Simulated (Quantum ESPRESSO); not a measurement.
# Energy and gap at +3 % biaxial strain: 1T-NiO2, 1 layer

**Set-up.** Quantum ESPRESSO 7.5 driven by ASE, PBE, GBRV ultrasoft, ESM (bc1); atomic heights clamped; cell area 6.889 Å² at zero strain.

| strain (%) | energy (meV a cell) | gap on the mesh (eV) |
| --- | --- | --- |
| −3 | 114.21 | 1.492 |
| −1.5 | 30.22 | 1.398 |
| 0 | 0.00 | 1.311 |
| +1.5 | 17.78 | 1.231 |

One more run was made and is withheld. What are energy and gap at +3 %, and how stiff is the sheet?

**Fit.** About zero, E'' = (30.22 + 17.78 − 2 × 0.00)/1.5² = 21.33 meV per %² and E' = (17.78 − 30.22)/3 = −4.15 meV per %. With E = A K ε², where K = (C11 + C22)/2 + C12 (C11 + C12 for a hexagonal sheet), K = 21.33 × 10/(2 × 6.889) × 16.02 = 248 N/m. The parabola gives E(+3 %) = 0.00 + 3 × (−4.15) + 4.5 × 21.33 = 83.6 meV. Continuing the last slope, the gap is 2 × 1.231 − 1.311 = 1.151 eV.

**The withheld run.** E = 77.2 meV and the gap 1.157 eV. The parabola misses by +6.3 meV, too high, since bonds soften under tension. The gap's line misses by −0.006 eV.

Caveats: Clamped heights stiffen sheets with several planes. Semilocal gap, no spin-orbit coupling.

The run (Quantum ESPRESSO, whole script of 5 runs, PBE, NiO2, k-mesh 18×18×1, cutoff 40 Ry) took 13 min on 2 MPI ranks of Arm Neoverse N1, shared host.
